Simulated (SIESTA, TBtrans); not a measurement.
**Transport through 7 layers of MgO(001) between Fe (100) leads (relaxed at zero bias, lead layers held)**

Which level of theory is enough for the transmission of 7 layers of MgO(001) between Fe (100) leads (relaxed at zero bias, lead layers held)? The current runs along the third cell vector; the first and last atoms are layers of the leads.

Main program and level: SIESTA 5.4.2 and TBtrans 5.4.2; PBE, numerical atomic orbitals (DZP), PseudoDojo norm-conserving files converted to PSML; other levels are named step by step, in the first sound run; inputs show where later runs differ.

This is a report of a sequence of runs, with most program output left out.

### Step 1. The structure

The cell holds 31 atoms: 17 Fe, 7 O and 7 Mg. Its edges and angles: a = 2.866 Å, b = 2.866 Å, c = 40.248 Å, α = 90.0°, β = 90.0°, γ = 90.0°. Regions: left electrode layer, 6 atoms (6 Fe); scattering region, 19 atoms (5 Fe, 7 O and 7 Mg); right electrode layer, 6 atoms (6 Fe). The structure's axis is c.

### Step 2. Relaxation with the leads held

Contact distances set the coupling to the leads, so they are relaxed before any transport step; the lead layers are held so that they stay copies of the electrode cell.

The input, RELAX.fdf:

```
SystemLabel RELAX
NumberOfAtoms 31
NumberOfSpecies 3
%block ChemicalSpeciesLabel
  1 26 Fe
  2 8 O
  3 12 Mg
%endblock ChemicalSpeciesLabel
LatticeConstant 1.0 Ang
%block LatticeVectors
  2.866000 0.000000 0.000000
  0.000000 2.866000 0.000000
  0.000000 0.000000 40.248000
%endblock LatticeVectors
AtomicCoordinatesFormat Ang
%block AtomicCoordinatesAndAtomicSpecies
  0.000000 0.000000 0.716500 1
  1.433000 1.433000 2.149500 1
  0.000000 0.000000 3.582500 1
  1.433000 1.433000 5.015500 1
  0.000000 0.000000 6.448500 1
  1.433000 1.433000 7.881500 1
  0.000000 0.000000 9.314500 1
  1.433000 1.433000 10.747500 1
  1.433000 1.433000 12.897500 2
  0.000000 0.000000 12.897500 3
  0.000000 0.000000 15.067500 2
  1.433000 1.433000 15.067500 3
  1.433000 1.433000 17.237500 2
  0.000000 0.000000 17.237500 3
  0.000000 0.000000 19.407500 2
  1.433000 1.433000 19.407500 3
  1.433000 1.433000 21.577500 2
  0.000000 0.000000 21.577500 3
  0.000000 0.000000 23.747500 2
  1.433000 1.433000 23.747500 3
  1.433000 1.433000 25.917500 2
  0.000000 0.000000 25.917500 3
  1.433000 1.433000 28.067500 1
  0.000000 0.000000 29.500500 1
  1.433000 1.433000 30.933500 1
  0.000000 0.000000 32.366500 1
  1.433000 1.433000 33.799500 1
  0.000000 0.000000 35.232500 1
  1.433000 1.433000 36.665500 1
  0.000000 0.000000 38.098500 1
  1.433000 1.433000 39.531500 1
%endblock AtomicCoordinatesAndAtomicSpecies
%block DM.InitSpin
  1 2.60
  2 2.60
  3 2.60
  4 2.60
  5 2.60
  6 2.60
  7 2.60
  8 2.60
  23 2.60
  24 2.60
  25 2.60
  26 2.60
  27 2.60
  28 2.60
  29 2.60
  30 2.60
  31 2.60
%endblock DM.InitSpin
XC.Functional GGA
XC.Authors PBE
PAO.BasisSize DZP
PAO.EnergyShift 0.01 Ry
PAO.SplitNorm 0.15
Mesh.Cutoff 200 Ry
ElectronicTemperature 1200 K
Spin polarized
MaxSCFIterations 100
SCF.MustConverge false
SCF.DM.Tolerance 0.001
SCF.H.Tolerance 0.01 eV
SCF.Mixer.Method Pulay
SCF.Mixer.Weight 0.1
SCF.Mixer.History 8
WriteMullikenPop 1
%block kgrid.MonkhorstPack
  4 0 0 0.0
  0 4 0 0.0
  0 0 1 0.0
%endblock kgrid.MonkhorstPack
Diag.ParallelOverK true
MD.TypeOfRun Broyden
MD.Steps 14
MD.MaxForceTol 0.1 eV/Ang
MD.MaxDispl 0.15 Ang
Geometry.Must.Converge false
WriteForces true
WriteMDXmol true
%block Geometry.Constraints
  atom [1 -- 6]
  atom [26 -- 31]
%endblock Geometry.Constraints
```

Command:

```console
$ OMP_NUM_THREADS=1 mpirun -n 4 siesta RELAX.fdf > relax.out
```

It took 40 min on 4 MPI ranks of Intel Xeon Platinum 8259CL at 2.50GHz (Skylake/Cascade Lake), shared host; peak memory 1.2 GiB.

Step by step:

```
step  energy less that of the first step (eV)
   1                                   0.0000
   2                                  -0.0729
   3                                  -0.1233
   4                                  -0.1289
   5                                  -0.1466
   6                                  -0.1485
   7                                  -0.1504
```

The atoms that moved most (Å):

```csv
atom,dx,dy,dz,length
Fe23,0.000,0.000,0.087,0.087
Fe8,0.000,0.000,-0.085,0.085
Mg10,0.000,0.000,-0.046,0.046
Mg22,0.000,0.000,0.030,0.030
Mg20,0.000,0.000,-0.019,0.019
Mg12,0.000,0.000,0.011,0.011
Fe25,0.000,0.000,0.010,0.010
O21,0.000,0.000,-0.009,0.009
```

Final coordinates:

```cif
data_structure
_symmetry_space_group_name_H-M 'P 1'
_symmetry_Int_Tables_number 1
_cell_length_a 2.8660
_cell_length_b 2.8660
_cell_length_c 40.2480
_cell_angle_alpha 90.000
_cell_angle_beta 90.000
_cell_angle_gamma 90.000
_cell_volume 330.60
loop_
_atom_site_label
_atom_site_type_symbol
_atom_site_fract_x
_atom_site_fract_y
_atom_site_fract_z
_atom_site_occupancy
Fe1 Fe 0.00000 0.00000 0.01780 1
Fe2 Fe 0.50000 0.50000 0.05341 1
Fe3 Fe 0.00000 0.00000 0.08901 1
Fe4 Fe 0.50000 0.50000 0.12461 1
Fe5 Fe 0.00000 0.00000 0.16022 1
Fe6 Fe 0.50000 0.50000 0.19582 1
Fe7 Fe 0.00000 0.00000 0.23153 1
Fe8 Fe 0.50000 0.50000 0.26492 1
O9 O 0.50000 0.50000 0.32055 1
Mg10 Mg 0.00000 0.00000 0.31930 1
O11 O 0.00000 0.00000 0.37440 1
Mg12 Mg 0.50000 0.50000 0.37464 1
O13 O 0.50000 0.50000 0.42833 1
Mg14 Mg 0.00000 0.00000 0.42811 1
O15 O 0.00000 0.00000 0.48226 1
Mg16 Mg 0.50000 0.50000 0.48228 1
O17 O 0.50000 0.50000 0.53607 1
Mg18 Mg 0.00000 0.00000 0.53607 1
O19 O 0.00000 0.00000 0.58991 1
Mg20 Mg 0.50000 0.50000 0.58955 1
O21 O 0.50000 0.50000 0.64373 1
Mg22 Mg 0.00000 0.00000 0.64470 1
Fe23 Fe 0.50000 0.50000 0.69952 1
Fe24 Fe 0.00000 0.00000 0.73287 1
Fe25 Fe 0.50000 0.50000 0.76881 1
Fe26 Fe 0.00000 0.00000 0.80418 1
Fe27 Fe 0.50000 0.50000 0.83978 1
Fe28 Fe 0.00000 0.00000 0.87539 1
Fe29 Fe 0.50000 0.50000 0.91099 1
Fe30 Fe 0.00000 0.00000 0.94659 1
Fe31 Fe 0.50000 0.50000 0.98220 1
```

Numbers from this step:

```yaml
free_energy: -72438.5723 eV
fermi_energy: -4.240 eV
orbitals: 477
largest_force_component_on_a_free_atom: 0.08084 eV/Å
geometry_steps: 8
```

Mulliken moment by element, in μB:

```
element  atoms   mean  spread (r.m.s.)  least  largest
     Fe     17   2.42             0.21   2.30     2.97
      O      7   0.01             0.01   0.00     0.03
     Mg      7  -0.02             0.03  -0.06     0.01
```

The atoms farthest from the mean of their element:

```csv
atom,"x, y, z (Å)",Mulliken moment (μB)
Fe23,"1.43, 1.43, 28.15",2.97
Fe8,"1.43, 1.43, 10.66",2.97
Fe4,"1.43, 1.43, 5.02",2.30
Fe27,"1.43, 1.43, 33.80",2.30
Fe31,"1.43, 1.43, 39.53",2.30
Fe2,"1.43, 1.43, 2.15",2.30
Fe29,"1.43, 1.43, 36.67",2.30
Fe26,"0.00, 0.00, 32.37",2.30
```

The path lists 7 of the run's 8 geometries; the energy of the last one is missing from the table. From the first geometry to the last the energy changes by -0.149 eV.

### Step 3. One principal layer of the lead

This step: PBE, numerical atomic orbitals (DZP), PseudoDojo norm-conserving files converted to PSML; periodic bulk run (SIESTA 5.4.2).

System of this step: principal layer of the lead. The cell holds 6 atoms: 6 Fe. Cell: a = 2.866 Å, b = 2.866 Å, c = 8.598 Å, α = 90.0°, β = 90.0°, γ = 90.0°. The structure's axis is c.

First the electrode alone: a periodic run of one principal layer, saved for the self-energies. Its Fermi level is the reference for all that follows.

The input, ELEC.fdf:

```
SystemLabel ELEC
NumberOfAtoms 6
NumberOfSpecies 3
%block ChemicalSpeciesLabel
  1 26 Fe
  2 8 O
  3 12 Mg
%endblock ChemicalSpeciesLabel
LatticeConstant 1.0 Ang
%block LatticeVectors
  2.866000 0.000000 0.000000
  0.000000 2.866000 0.000000
  0.000000 0.000000 8.598000
%endblock LatticeVectors
AtomicCoordinatesFormat Ang
%block AtomicCoordinatesAndAtomicSpecies
  0.000000 0.000000 0.716500 1
  1.433000 1.433000 2.149500 1
  0.000000 0.000000 3.582500 1
  1.433000 1.433000 5.015500 1
  0.000000 0.000000 6.448500 1
  1.433000 1.433000 7.881500 1
%endblock AtomicCoordinatesAndAtomicSpecies
%block DM.InitSpin
  1 2.60
  2 2.60
  3 2.60
  4 2.60
  5 2.60
  6 2.60
%endblock DM.InitSpin
XC.Functional GGA
XC.Authors PBE
PAO.BasisSize DZP
PAO.EnergyShift 0.01 Ry
PAO.SplitNorm 0.15
Mesh.Cutoff 300 Ry
ElectronicTemperature 300 K
Spin polarized
MaxSCFIterations 200
SCF.MustConverge true
SCF.DM.Tolerance 0.0001
SCF.H.Tolerance 0.001 eV
SCF.Mixer.Method Pulay
SCF.Mixer.Weight 0.05
SCF.Mixer.History 10
WriteMullikenPop 1
%block kgrid.MonkhorstPack
  10 0 0 0.0
  0 10 0 0.0
  0 0 12 0.0
%endblock kgrid.MonkhorstPack
Diag.ParallelOverK true
TS.HS.Save true
TS.DE.Save true
```

Command:

```console
$ OMP_NUM_THREADS=1 mpirun -n 4 siesta ELEC.fdf > periodic.lead.out
```

It took 1.9 min on 4 MPI ranks; peak memory 0.8 GiB.

Numbers from this step:

* free energy: -20457.8664 eV
* Fermi energy: -4.718 eV
* orbitals: 114
* largest coupling past the next principal layer: 0 eV

Mulliken moment by atom:

```csv
atom,Mulliken moment (μB)
Fe1,2.31
Fe2,2.31
Fe3,2.31
Fe4,2.31
Fe5,2.31
Fe6,2.31
```

SIESTA lists orbital radii in bohr. The longest on the lead's atoms, 6.58 bohr, is 3.48 Å, so two such orbitals overlap up to 6.96 Å; the nearest atoms of layers two apart are 10.23 Å apart. The projectors of the pseudopotentials let the Hamiltonian reach a little farther than the overlap.

A principal layer may touch only the next one. The stored Hamiltonian has no element past the next layer.

### Step 4. Self-consistent junction, 0 V, case PBE, DZP, periodic

This step: PBE, numerical atomic orbitals (DZP), PseudoDojo norm-conserving files converted to PSML; periodic run of the junction (SIESTA 5.4.2).

System of this step: 7 layers of MgO(001) between Fe (100) leads as built, then relaxed. The cell holds 31 atoms: 17 Fe, 7 O and 7 Mg. Cell: a = 2.866 Å, b = 2.866 Å, c = 40.248 Å, α = 90.0°, β = 90.0°, γ = 90.0°. Regions: left electrode layer, 6 atoms (6 Fe); scattering region, 19 atoms (5 Fe, 7 O and 7 Mg); right electrode layer, 6 atoms (6 Fe). The structure's axis is c.

The junction runs as a periodic cell, and its Hamiltonian is saved for the transmission.

The input, DEV.fdf:

```
SystemLabel DEV
NumberOfAtoms 31
NumberOfSpecies 3
%block ChemicalSpeciesLabel
  1 26 Fe
  2 8 O
  3 12 Mg
%endblock ChemicalSpeciesLabel
LatticeConstant 1.0 Ang
%block LatticeVectors
  2.866000 0.000000 0.000000
  0.000000 2.866000 0.000000
  0.000000 0.000000 40.248000
%endblock LatticeVectors
AtomicCoordinatesFormat Ang
%block AtomicCoordinatesAndAtomicSpecies
  0.000000 0.000000 0.716500 1
  1.433000 1.433000 2.149500 1
  0.000000 0.000000 3.582500 1
  1.433000 1.433000 5.015500 1
  0.000000 0.000000 6.448500 1
  1.433000 1.433000 7.881500 1
  -0.000000 0.000000 9.318573 1
  1.433000 1.433000 10.662402 1
  1.433000 1.433000 12.901651 2
  -0.000000 -0.000000 12.851139 3
  0.000000 -0.000000 15.068762 2
  1.433000 1.433000 15.078709 3
  1.433000 1.433000 17.239600 2
  -0.000000 -0.000000 17.230740 3
  0.000000 0.000000 19.409883 2
  1.433000 1.433000 19.410969 3
  1.433000 1.433000 21.575730 2
  0.000000 -0.000000 21.575697 3
  -0.000000 -0.000000 23.742721 2
  1.433000 1.433000 23.728250 3
  1.433000 1.433000 25.908983 2
  0.000000 0.000000 25.947705 3
  1.433000 1.433000 28.154293 1
  0.000000 -0.000000 29.496501 1
  1.433000 1.433000 30.943252 1
  0.000000 0.000000 32.366500 1
  1.433000 1.433000 33.799500 1
  0.000000 0.000000 35.232500 1
  1.433000 1.433000 36.665500 1
  0.000000 0.000000 38.098500 1
  1.433000 1.433000 39.531500 1
%endblock AtomicCoordinatesAndAtomicSpecies
%block DM.InitSpin
  1 2.60
  2 2.60
  3 2.60
  4 2.60
  5 2.60
  6 2.60
  7 2.60
  8 2.60
  23 2.60
  24 2.60
  25 2.60
  26 2.60
  27 2.60
  28 2.60
  29 2.60
  30 2.60
  31 2.60
%endblock DM.InitSpin
XC.Functional GGA
XC.Authors PBE
PAO.BasisSize DZP
PAO.EnergyShift 0.01 Ry
PAO.SplitNorm 0.15
Mesh.Cutoff 300 Ry
ElectronicTemperature 300 K
Spin polarized
MaxSCFIterations 200
SCF.MustConverge true
SCF.DM.Tolerance 0.0001
SCF.H.Tolerance 0.001 eV
SCF.Mixer.Method Pulay
SCF.Mixer.Weight 0.05
SCF.Mixer.History 10
WriteMullikenPop 1
%block kgrid.MonkhorstPack
  10 0 0 0.0
  0 10 0 0.0
  0 0 2 0.0
%endblock kgrid.MonkhorstPack
%block TS.Elecs
  Left
  Right
%endblock TS.Elecs
%block TS.Elec.Left
  HS ELEC.TSHS
  DM-init bulk
  chemical-potential Left
  semi-inf-direction -A3
  electrode-position 1
  bulk true
  Eta 0.0001 eV
  Out-of-core false
  tbt.Out-of-core false
%endblock TS.Elec.Left
%block TS.Elec.Right
  HS ELEC.TSHS
  DM-init bulk
  chemical-potential Right
  semi-inf-direction +A3
  electrode-position end -1
  bulk true
  Eta 0.0001 eV
  Out-of-core false
  tbt.Out-of-core false
%endblock TS.Elec.Right
%block TS.ChemPots
  Left
  Right
%endblock TS.ChemPots
%block TS.ChemPot.Left
  mu V/2
  contour.eq
    begin
      C-Left
      T-Left
    end
%endblock TS.ChemPot.Left
%block TS.Contour.C-Left
  part circle
  from -110.0 eV + V/2 to -10 kT + V/2
  points 40
  method g-legendre
%endblock TS.Contour.C-Left
%block TS.Contour.T-Left
  part tail
  from prev to inf
  points 10
  method g-fermi
%endblock TS.Contour.T-Left
%block TS.ChemPot.Right
  mu -V/2
  contour.eq
    begin
      C-Right
      T-Right
    end
%endblock TS.ChemPot.Right
%block TS.Contour.C-Right
  part circle
  from -110.0 eV - V/2 to -10 kT - V/2
  points 40
  method g-legendre
%endblock TS.Contour.C-Right
%block TS.Contour.T-Right
  part tail
  from prev to inf
  points 10
  method g-fermi
%endblock TS.Contour.T-Right
TS.Elecs.Neglect.Principal true
TS.Contours.Eq.Pole 2.5 eV
%block TS.Contours.nEq
  neq
%endblock TS.Contours.nEq
%block TS.Contour.nEq.neq
  part line
  from -|V|/2 - 5 kT to |V|/2 + 5 kT
  delta 0.02 eV
  method mid-rule
%endblock TS.Contour.nEq.neq
Diag.ParallelOverK true
SaveElectrostaticPotential true
DM.UseSaveDM true
SolutionMethod diagon
TS.HS.Save true
```

Command:

```console
$ OMP_NUM_THREADS=1 mpirun -n 4 siesta DEV.fdf > periodic.scf0.out
```

Run time: 39 min. Hardware: 4 MPI ranks; peak memory 1.3 GiB.

Numbers from this step:

* free energy: -72438.7748 eV
* Fermi energy: -4.288 eV
* orbitals: 477

Mulliken moment by element, in μB:

| element | atoms | mean | spread (r.m.s.) | least | largest |
| --- | --- | --- | --- | --- | --- |
| Fe | 17 | 2.45 | 0.21 | 2.30 | 3.02 |
| O | 7 | 0.01 | 0.02 | 0.00 | 0.04 |
| Mg | 7 | -0.02 | 0.03 | -0.07 | 0.01 |

The atoms farthest from the mean of their element:

```
atom        x, y, z (Å)  Mulliken moment (μB)
Fe23  1.43, 1.43, 28.15                  3.02
 Fe8  1.43, 1.43, 10.66                  3.02
Fe31  1.43, 1.43, 39.53                  2.30
 Fe2   1.43, 1.43, 2.15                  2.31
Fe29  1.43, 1.43, 36.67                  2.31
 Fe1   0.00, 0.00, 0.72                  2.33
Fe30  0.00, 0.00, 38.10                  2.33
 Fe3   0.00, 0.00, 3.58                  2.34
```

This run is periodic; the leads' self-energies come in only at the next step.

[end of part 1 of 2]

[Logs are printed without paths, hosts, clocks, repeated set-up lines and the standing remarks that a program may print on its own settings, such as how far it seeks lower states.]

[Hosts, paths, dates, database ids (printed as entryN), source tags and the programs' standing remarks are cut or masked in the printed files.]
